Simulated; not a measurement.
# k-point convergence of GW for SnS (puckered monolayer (GeS type))

Aim: the G0W0 gap of SnS (puckered monolayer (GeS type)) on a series of meshes, at fixed bands and cutoff.

Method: G0W0 on PBE, plane waves, PAW; PAW set soft_1.

### 1. Starting point

The cell holds 4 atoms: 2 Sn and 2 S. Cell: a = 4.320 Å, b = 4.069 Å, c = 28.900 Å, α = 90.0°, β = 90.0°, γ = 90.0°. Vacuum lies along c.

The structure was relaxed with PBE. The runs that relaxed it are not among those shown. The Coulomb interaction is cut off across the vacuum.

### 2. The 2×2×1 mesh

Now the one-shot GW correction: screening in the RPA, then the self-energy of the levels asked for. This step takes PAW set soft_1 files.

Input file input.yaml:

```yaml
crystal:
  lattice:
    - [4.3204508104, 0.0, 0.0]
    - [0.0, 4.0691825587, 0.0]
    - [0.0, 0.0, 28.9]
  atoms:
    - { symbol: Sn, position: [0.0908277347, 0.0, 0.5493974955] }
    - { symbol: S, position: [0.5091722653, 0.5, 0.5394904104] }
    - { symbol: Sn, position: [0.5908277347, 0.5, 0.4506025045] }
    - { symbol: S, position: [0.0091722653, 0.0, 0.4605095896] }
  periodic: [true, true, false]
kpoints:
  mp_grid: { grid: [2, 2, 1] }
hamiltonian:
  xc: pbe
  pseudopotentials: { kind: paw, paw: { folder: soft_1 } }
scf:
  occupations: { method: fixed }
gw:
  n_empty_bands: 618
  ecut_chi: 66.0
  qp_bands: [v2, c2]
  qp_kpoints: band_edges
  screening: { model: contour_deformation }
```

Run with:

```
> dft run input.yaml --threads 3 --pin off --max-ram 92160MiB --backend cuda --events-out ev --progress --plain --runs-dir out --devices 1 --max-vram 13GiB
```

Numbers of over 12 decimals in the logs are rounded to 6 here.

The program printed:

```text
GPUs: using 1 of 1 available (devices: 1).
Engine: dft, x86_64-unknown-linux-gnu
Pseudopotentials: kind: paw
Pseudopotential: Sn, paw, valence charge 14, recommended cutoff 420 eV (normal), soft_1/Sn.paw
Pseudopotential: S, paw, valence charge 6, recommended cutoff 420 eV (normal), soft_1/S.paw
Functional definition: PBE
  parameter kappa = 0.804
  parameter beta = 0.066725
  exchange = pbe_x(kappa = kappa, mu = beta*pi^2/3)
  correlation = pbe_c(beta = beta)
concurrent solve slots: 2 of 3 are kept, ahead of what memory takes: no pass of the eigensolver takes more rounds on 2
device memory: the entry about to start is reckoned to put 2.3 GiB on a device that reports 65.9 GiB free (of which the cap on the GPU budget leaves the run 13.0 GiB)
GPU FFT provider: cuFFT
GPU libraries: cuBLAS 13.8.2, cuFFT 12.4.0, cuSOLVER 12.3.4
Crystal: 4 atoms, lattice volume = 508.082 Å³
Basis set: ecut = 420 eV, 9895 PW (Γ)
Bands: 24, of which v1, the nominal top of the filled ones, is band 20 counted from 1 (19 counted from 0)
Symmetry: 4 space group operations
Space group: Pmn21 (ITA 31), of the structure as read, at distance tolerance 8.0e-5 Å
k-points: 4
Non-local potential: Sn, projectors of the file, l = 0: 2, l = 1: 2, l = 2: 2, l = 3: 1
Non-local potential: S, projectors of the file, l = 0: 2, l = 1: 2, l = 2: 1
PAW form: soft (Blöchl's): semilocal exchange-correlation on the pseudo side does not see the compensation charge
PAW one-centre angular grid: Sn, 590 points (default); XC on 64 Gauss nodes
PAW one-centre angular grid: S, 110 points (default); XC on 64 Gauss nodes
Initial density: superposition of atomic densities (neutral atoms: chi_scale 0, normalization atom)
Initial wavefunctions: pseudopotential atomic-orbital guess
GPU buffer pool allocated for 180000 grid points (all kernels)
GPU transforms: local potential and band sums: pruned to the plane-wave sphere, on 30×27×200
Functional: x = pbe(κ = 0.804, μ = 0.219515), c = pbe(β = 0.066725)
SCF iter   1: F=—  HF=-13854.915599 eV  |F-HF|=—  |Δ(HF+E_count)|=         —  Δρ=1.72e-2  dr2=3.45e0  ethr=3.10e-3  ⟨swp⟩=8.5  Hψ=545  notcnv=0  defer=6
preconditioner: auto → Resta (q_TF=auto, 1.786 Å⁻¹)  ε∞=1.4  [insulator: Δε(μ)=2.268 eV  Ē_g=15.875 eV  n_scr=52 (ndim 8)  ℏωp=10.4 eV  f_vac=0.739  ε∞_Penn≈1.4  vacuum switching on, ρ_ref=1.8e-2 e/Å³]
SCF iter   2: F=—  HF=-13854.018219 eV  |F-HF|=—  |Δ(HF+E_count)|=   8.97e-1  Δρ=8.03e-3  dr2=3.77e-1  ethr=3.10e-3  ⟨swp⟩=4.2  Hψ=224  notcnv=0  defer=8
SCF iter   3: F=—  HF=-13853.950386 eV  |F-HF|=—  |Δ(HF+E_count)|=   6.78e-2  Δρ=3.46e-3  dr2=5.21e-2  ethr=9.42e-4  ⟨swp⟩=3.2  Hψ=169  notcnv=0  defer=8
SCF iter   4: F=—  HF=-13853.953321 eV  |F-HF|=—  |Δ(HF+E_count)|=   2.93e-3  Δρ=8.08e-4  dr2=4.60e-3  ethr=1.30e-4  ⟨swp⟩=3.5  Hψ=216  notcnv=0  defer=8
SCF iter   5: F=—  HF=-13853.953175 eV  |F-HF|=—  |Δ(HF+E_count)|=   1.46e-4  Δρ=2.98e-4  dr2=3.75e-4  ethr=1.15e-5  ⟨swp⟩=4.8  Hψ=233  notcnv=0  defer=8
SCF iter   6: F=—  HF=-13853.953172 eV  |F-HF|=—  |Δ(HF+E_count)|=   3.05e-6  Δρ=7.32e-5  dr2=6.11e-5  ethr=9.37e-7  ⟨swp⟩=3.0  Hψ=207  notcnv=0  defer=8
SCF iter   7: F=—  HF=-13853.953164 eV  |F-HF|=—  |Δ(HF+E_count)|=   7.87e-6  Δρ=2.23e-5  dr2=5.01e-6  ethr=1.53e-7  ⟨swp⟩=3.2  Hψ=230  notcnv=0  defer=8
SCF iter   8: F=—  HF=-13853.953164 eV  |F-HF|=—  |Δ(HF+E_count)|=   3.49e-7  Δρ=4.89e-6  dr2=1.35e-7  ethr=1.25e-8  ⟨swp⟩=3.5  Hψ=211  notcnv=0  defer=8
SCF iter   9: F=-13853.953164 eV  HF=-13853.953164 eV  |F-HF|=2.32e-9  |Δ(HF+E_count)|=   8.90e-8  Δρ=1.04e-6  dr2=5.98e-9  ethr=2.50e-10  ⟨swp⟩=12.2  Hψ=459  notcnv=0
SCF 1 converged in 9 iterations: F = -13853.953164 eV  dr2 = 5.98e-9
[...]
concurrent solve slots: 2 of 3 are kept, ahead of what memory takes: no pass of the eigensolver takes more rounds on 2
device memory: the entry about to start is reckoned to put 2.9 GiB on a device that reports 64.0 GiB free (of which the cap on the GPU budget leaves the run 13.0 GiB)
NSCF: frozen V_eff on 4 k-points
[...]
concurrent solve slots: 2 of 3 are kept, ahead of what memory takes: no pass of the eigensolver takes more rounds on 2
device memory: the entry about to start is reckoned to put 4.8 GiB on a device that reports 63.3 GiB free (of which the cap on the GPU budget leaves the run 13.0 GiB)
NSCF: frozen V_eff on 4 k-points
WARN: eigensolver did not converge (k=2): 1 band(s) unlocked after 6 eigensolves, warm-restarted (20 sweeps on the last) at ethr=9.53e-12 eV (storage-precision floor; scheduled 1.00e-12 eV) (lowest unlocked band 641, counted from 0; max residual 2.30e-3 eV among the unlocked bands, 2.30e-3 eV over every band; other slots of this pass that fall short are told together in one closing line; warning suppressed until the next SCF loop or pass starts)
G₀W₀ screening: q 1/4
[... further progress lines ...]
SCF converged after 9 iterations
Free energy (F): -13853.953164 eV
Harris-Foulkes:  -13853.953164 eV  (|F-HF|=2.32e-9)
Internal energy: -13853.953164 eV  (E = F + TS)
E sigma→0 (E₀):  -13853.953164 eV
Fermi energy:    -4.781475 eV
--- Per-component energies (eV) ---
  E_band       = -703.288013
  E_kinetic    = 541.768171
  E_local      = -48496.657120  (includes V_loc(G=0)·N_el)
  E_nonlocal   = 359.135208
  E_hartree    = 23938.837450
  E_xc         = -427.841527
  E_vxc        = -323.040850  (∫ρ·V_xc dr)
  E_paw        = -9953.250422  (= ΣΔE_a)
  E_vpaw       = -662.173791  (= ΣTr[D̂ρ^β])
  E_aug_tail   = 0.000590  (compensation charges beyond the density's cutoff)
  E_ewald      = 20184.054487
  E_smearing   = -0.000000  (= −TS)
  E_closure    = -0.000000  (closes the sum)
  Σ components = -13853.953164   (vs F -13853.953164, Δ=0.00e0)
--- Band table (eV) ---
  k-point 0: bands = [... 16 lower, -7.5563, -6.3127, -6.3087, -4.7815, -2.9298, -1.2188 (-1.2188°), -0.8265, -0.5465]
  k-point 1: bands = [... 16 lower, -6.4552, -6.4552, -5.1577, -5.1577, -2.8685, -2.8685, -1.8625, -1.8625]
  k-point 2: bands = [... 16 lower, -6.4347, -6.4347, -4.9264, -4.9264, -2.7043, -2.7043, -1.5712, -1.5712]
  k-point 3: bands = [... 16 lower, -7.8170, -7.8170, -6.0846, -6.0846, -1.0024, -1.0024, -0.1244, -0.1244]
  ° read free of the cell's end (the report's vacuum.weakly_bound_levels)
--- G₀W₀: contour deformation, 6 samples at zero and on the imaginary axis and 1 off it, 4 q-points, 618 empty bands' worth ---
  eigenvalues of the whole cell's RPA ε∞ on this k-mesh (on a slab, of 1 + 4πα/V) = 1.1775, 3.4535, 3.4630; static W/v taken at q = 0 is 0.470945
  band pass: the eigensolver left bands unlocked in 1 slot; of largest residual, k=2: 1 band unlocked, the lowest band 642 (counted from 1), max residual 2.30e-3 eV over all its bands; `*` marks the rows of those k-points, and any row can be off: every row's sums read bands of every k-point
  gw.qp_kpoints: band_edges: 4 of 4 stored k-points solved, in 1 pass; an edge of the gap read off the rows below is read off those points alone
    ik  band        ε_KS         Σx   Σc(E_QP)       V_xc       Z   E_QP_lin       E_QP  E_QP is
     0    19     -6.3087   -17.5514     2.6440   -14.5491  0.6932    -6.6714    -6.6668  root
     0    20     -4.7815   -17.0119     1.6955   -15.1026  0.7129    -4.9965    -4.9952  root
     0    21     -2.9298    -5.7045    -2.9678    -8.6987  0.7613    -2.9034    -2.9034  root
     0    22     -1.2188    -5.9448    -4.1475   -10.3557  0.7069    -0.9609    -0.9554  root
     1    19     -5.1577   -15.2472     1.4017   -13.5226  0.7158    -5.4838    -5.4805  root
     1    20     -5.1577   -15.2472     1.4017   -13.5226  0.7158    -5.4838    -5.4805  root
     1    21     -2.8685    -8.1933    -3.4627   -11.9329  0.7310    -2.5893    -2.5916  root
     1    22     -2.8685    -8.1933    -3.4627   -11.9329  0.7310    -2.5893    -2.5916  root
     2    19     -4.9264   -15.4222     1.3054   -13.8607  0.7165    -5.1844    -5.1825  root *
     2    20     -4.9264   -15.4222     1.3054   -13.8607  0.7165    -5.1844    -5.1825  root *
     2    21     -2.7043    -8.5952    -3.4597   -12.3484  0.7282    -2.4082    -2.4108  root *
     2    22     -2.7043    -8.5952    -3.4597   -12.3484  0.7282    -2.4082    -2.4108  root *
     3    19     -6.0846   -16.0385     2.0518   -13.6513  0.7006    -6.4251    -6.4198  root
     3    20     -6.0846   -16.0385     2.0518   -13.6513  0.7006    -6.4251    -6.4198  root
     3    21     -1.0024    -7.1328    -3.5922   -10.9799  0.7452    -0.7447    -0.7476  root
     3    22     -1.0024    -7.1328    -3.5922   -10.9799  0.7452    -0.7447    -0.7476  root
```

The job ended after 9.5 s (1 × NVIDIA H100 80GB HBM3 (shared by 6 runs) with 3 threads of AMD EPYC 7R13 (Zen 3), shared host; peak memory 1.9 GiB; 14 s of CPU time).

Numbers from this step:

```yaml
bands_summed: 638
plane_waves_in_the_screening_matrix: 591
q_points_in_the_mesh: 4
g0w0_gap_on_the_mesh: 2.092 eV
k_of_the_valence_top: 0, 0, 0
k_of_the_conduction_bottom: 0, 0, 0
starting_gap_on_the_mesh: 1.852 eV
z_at_the_valence_top: 0.7129
z_at_the_conduction_bottom: 0.7613
least_direct_g0w0_gap_on_the_computed_points: 2.092 eV
```

The gap on the mesh goes from 1.85 eV to 2.09 eV, a correction of +0.24 eV. Between the two edge states, bare exchange in place of the xc potential would open the gap by 4.90 eV, and correlation takes back 4.66 eV.

### 3. The 4×4×1 mesh

A second mesh at equal bands and cutoff isolates the sampling error.

input.yaml, as its differences from that of step 2:

```diff
@@ -12,3 +12,3 @@
 kpoints:
-  mp_grid: { grid: [2, 2, 1] }
+  mp_grid: { grid: [4, 4, 1] }
 hamiltonian:
```

The program printed:

```text
GPUs: using 1 of 1 available (devices: 1).
[...]
GPU FFT provider: cuFFT
GPU libraries: cuBLAS 13.8.2, cuFFT 12.4.0, cuSOLVER 12.3.4
Crystal: 4 atoms, lattice volume = 508.082 Å³
Basis set: ecut = 420 eV, 9895 PW (Γ)
Bands: 24, of which v1, the nominal top of the filled ones, is band 20 counted from 1 (19 counted from 0)
[... 1 set-up line as in the run before ...]
[...]
k-points: 9 of 16 (time reversal used)
[...]
GPU buffer pool allocated for 180000 grid points (all kernels)
[...]
SCF iter   1: F=—  HF=-13855.250853 eV  |F-HF|=—  |Δ(HF+E_count)|=         —  Δρ=1.65e-2  dr2=3.18e0  ethr=3.10e-3  ⟨swp⟩=8.0  Hψ=1148  notcnv=0  defer=17
[...]
SCF iter   8: F=-13854.382498 eV  HF=-13854.382498 eV  |F-HF|=5.84e-8  |Δ(HF+E_count)|=   8.44e-7  Δρ=4.16e-6  dr2=5.62e-8  ethr=2.50e-10  ⟨swp⟩=14.7  Hψ=1242  notcnv=0
SCF 1 converged in 8 iterations: F = -13854.382498 eV  dr2 = 5.62e-8
[...]
1    19     -5.4283   -16.2696     1.3771   -14.4093  0.7251    -5.9183    -5.9114  root
     1    20     -5.1314   -16.2794     1.4781   -14.2679  0.7234    -5.6738    -5.6648  root
     1    21     -2.4307    -5.7429    -3.0734    -9.2435  0.7647    -1.9980    -2.0034  root
     1    22     -2.2777    -7.8459    -3.3137   -11.6727  0.7510    -1.7570    -1.7646  root
[...]
4    19     -5.7582   -15.7712     1.4710   -13.7586  0.7203    -6.3102    -6.2998  root
     4    20     -4.9712   -16.1584     1.2808   -14.3690  0.7279    -5.4873    -5.4797  root
     4    21     -2.5379    -7.1308    -3.2076   -10.8216  0.7583    -2.0481    -2.0547  root
     4    22     -1.7181    -8.7566    -3.3491   -12.6974  0.7414    -1.1144    -1.1265  root
     6    19     -4.9486   -15.1465     0.8271   -13.8551  0.7353    -5.4187    -5.4130  root *
     6    20     -4.9486   -15.1465     0.8271   -13.8551  0.7353    -5.4187    -5.4130  root *
     6    21     -2.6972    -8.9101    -2.9574   -12.3600  0.7514    -2.1983    -2.2047  root *
     6    22     -2.6972    -8.9101    -2.9574   -12.3600  0.7514    -2.1983    -2.2047  root *
[key lines of the parts left out:]
SCF converged after 8 iterations
Free energy (F): -13854.382498 eV
Fermi energy:    -4.805911 eV
```

It took 23 s on 1 × NVIDIA H100 80GB HBM3 (shared by 6 runs) with 3 threads; peak memory 2.6 GiB; 33 s of CPU time.

This step gave:

```
bands summed                                 : 638
plane waves in the screening matrix          : 591
q-points in the mesh                         : 16
G0W0 gap on the mesh                         : 2.733 eV
k of the valence top                         : 0, 0, 0
k of the conduction bottom                   : 0, 0, 0
starting gap on the mesh                     : 1.883 eV
Z at the valence top                         : 0.7229
Z at the conduction bottom                   : 0.7713
least direct G0W0 gap on the computed points : 2.733 eV
```

Against the run with 2×2×1 mesh, 618 empty bands, screening to 66 eV, PAW set soft_1 files, the gap moves by +0.64 eV, while the start moved by +0.03 eV.

### 4. The 6×6×1 mesh

input.yaml, as its differences from that of step 3:

```diff
@@ -12,3 +12,3 @@
 kpoints:
-  mp_grid: { grid: [4, 4, 1] }
+  mp_grid: { grid: [6, 6, 1] }
 hamiltonian:
```

The program printed:

```text
GPUs: using 1 of 1 available (devices: 1).
[...]
GPU FFT provider: cuFFT
GPU libraries: cuBLAS 13.8.2, cuFFT 12.4.0, cuSOLVER 12.3.4
Crystal: 4 atoms, lattice volume = 508.082 Å³
Basis set: ecut = 420 eV, 9895 PW (Γ)
Bands: 24, of which v1, the nominal top of the filled ones, is band 20 counted from 1 (19 counted from 0)
[... 1 set-up line as in the run before ...]
[...]
k-points: 16 of 36 (time reversal used)
[...]
1    22     -1.5020    -7.8500    -3.5971   -11.9870  0.7342    -0.9523    -0.9622  root
[...]
13    19     -5.2514   -15.8519     1.2750   -14.0890  0.7250    -5.7466    -5.7393  root
    13    20     -5.2514   -15.8519     1.2750   -14.0890  0.7250    -5.7466    -5.7393  root
    13    21     -2.3352    -7.8033    -3.2324   -11.5300  0.7520    -1.8337    -1.8409  root
    13    22     -2.3352    -7.8033    -3.2324   -11.5300  0.7520    -1.8337    -1.8409  root
[key lines of the parts left out:]
SCF converged after 8 iterations
Free energy (F): -13854.356238 eV
Fermi energy:    -4.764331 eV
```

Run time: 60 s. Hardware: 1 × NVIDIA H100 80GB HBM3 (shared by 6 runs) with 3 threads; peak memory 3.7 GiB; 1.7 min of CPU time.

This step gave:

```yaml
bands_summed: 638
plane_waves_in_the_screening_matrix: 591
g0w0_gap_on_the_mesh: 2.611 eV
k_of_the_valence_top: 0.3333, 0, 0
k_of_the_conduction_bottom: 0, 0, 0
starting_gap_on_the_mesh: 1.840 eV
least_direct_g0w0_gap_on_the_computed_points: 2.732 eV
```

Against the run with 4×4×1 mesh, 618 empty bands, screening to 66 eV, PAW set soft_1 files, the gap moves by −0.12 eV, while the start moved by −0.04 eV. A band edge is found at another k point on this mesh.

### 5. The 8×8×1 mesh

input.yaml, as its differences from that of step 4:

```diff
@@ -12,3 +12,3 @@
 kpoints:
-  mp_grid: { grid: [6, 6, 1] }
+  mp_grid: { grid: [8, 8, 1] }
 hamiltonian:
```

The program printed:

```text
GPUs: using 1 of 1 available (devices: 1).
[...]
GPU FFT provider: cuFFT
GPU libraries: cuBLAS 13.8.2, cuFFT 12.4.0, cuSOLVER 12.3.4
Crystal: 4 atoms, lattice volume = 508.082 Å³
Basis set: ecut = 420 eV, 9895 PW (Γ)
Bands: 24, of which v1, the nominal top of the filled ones, is band 20 counted from 1 (19 counted from 0)
[... 1 set-up line as in the run before ...]
[...]
k-points: 25 of 64 (time reversal used)
[...]
20    22     -2.6969    -8.9771    -2.9178   -12.3629  0.7501    -2.2230    -2.2290  root *
    21    19     -5.0370   -15.9771     1.1836   -14.3344  0.7268    -5.5023    -5.4960  root
    21    20     -5.0370   -15.9771     1.1836   -14.3344  0.7268    -5.5023    -5.4960  root
    21    21     -2.5641    -7.9122    -3.2024   -11.5965  0.7533    -2.0754    -2.0822  root
    21    22     -2.5641    -7.9122    -3.2024   -11.5965  0.7533    -2.0754    -2.0822  root
[key lines of the parts left out:]
SCF converged after 9 iterations
Free energy (F): -13854.353011 eV
Fermi energy:    -4.651922 eV
```

It took 4 min on 1 × NVIDIA H100 80GB HBM3 (shared by 6 runs) with 3 threads; peak memory 5.3 GiB.

This step gave:

```yaml
bands_summed: 638
plane_waves_in_the_screening_matrix: 591
g0w0_gap_on_the_mesh: 2.361 eV
k_of_the_valence_top: 0.375, 0, 0
k_of_the_conduction_bottom: 0, 0.375, 0
starting_gap_on_the_mesh: 1.547 eV
least_direct_g0w0_gap_on_the_computed_points: 2.470 eV
```

Against the run with 6×6×1 mesh, 618 empty bands, screening to 66 eV, PAW set soft_1 files, the gap moves by −0.25 eV, while the start moved by −0.29 eV. A band edge is found at another k point on this mesh.

### 6. The meshes together

Times are wall times on 1 × NVIDIA H100 80GB HBM3 (shared by 6 runs) with 3 threads of AMD EPYC 7R13 (Zen 3), shared host, good to a factor of about two.

```tsv
mesh	points	irreducible	start (eV)	G0W0 (eV)	shift (eV)	mean of 1 + 4πα/V (set by the cell height)	time
2×2×1	4	4	1.852	2.092	+0.240	2.70	9.5 s
4×4×1	16	9	1.883	2.733	+0.850	2.29	23 s
6×6×1	36	16	1.840	2.611	+0.771	2.49	60 s
8×8×1	64	25	1.547	2.361	+0.814	2.60	4 min
```

### 7. What came out

| Item | Value |
| --- | --- |
| 2×2×1 | 2.092 eV (shift +0.240) |
| 4×4×1 | 2.733 eV (shift +0.850) |
| 6×6×1 | 2.611 eV (shift +0.771) |
| 8×8×1 | 2.361 eV (shift +0.814) |
| settings | PBE start, 618 empty bands, 66 eV |

In words: The shift is +0.24 eV on 2×2×1 and +0.81 eV on 8×8×1. On 8×8×1 the edges lie at (0.375, 0.000, 0.000) and (0.000, 0.375, 0.000), on 6×6×1 at (0.333, 0.000, 0.000) and Γ, so these two shifts belong to different pairs of states. The mean of 1 + 4πα/V (set by the cell height) ranges from 2.29 to 2.70 and ends at 2.60. The starting gap changes too, by 0.34 eV, since the meshes hold different points and converge the density differently. From 4 to 64 points the time grows 25-fold. Bands and cutoff are modest here, so the values stand off the basis limit. The mesh in the plane is coarse for a sheet; gap and any exciton binding can still move on denser ones. The many-body steps are scalar-relativistic: spin-orbit coupling is not in them.

[Paths, hosts, dates, memory and timing lines, banners, echoed tables and standing remarks are left out of the program output.]

[Logs are printed without paths, hosts, clocks, repeated set-up lines and the standing remarks that a program may print on its own settings, such as how far it seeks lower states.]

[Runs of the session that timed out or met a known fault of the program may be left out.]

[Cells called generated may have been cut or substituted from an entry of the Crystallography Open Database or the Materials Project.]

[Hosts, paths, dates, database ids (printed as entryN), source tags and the programs' standing remarks are cut or masked in the printed files.]
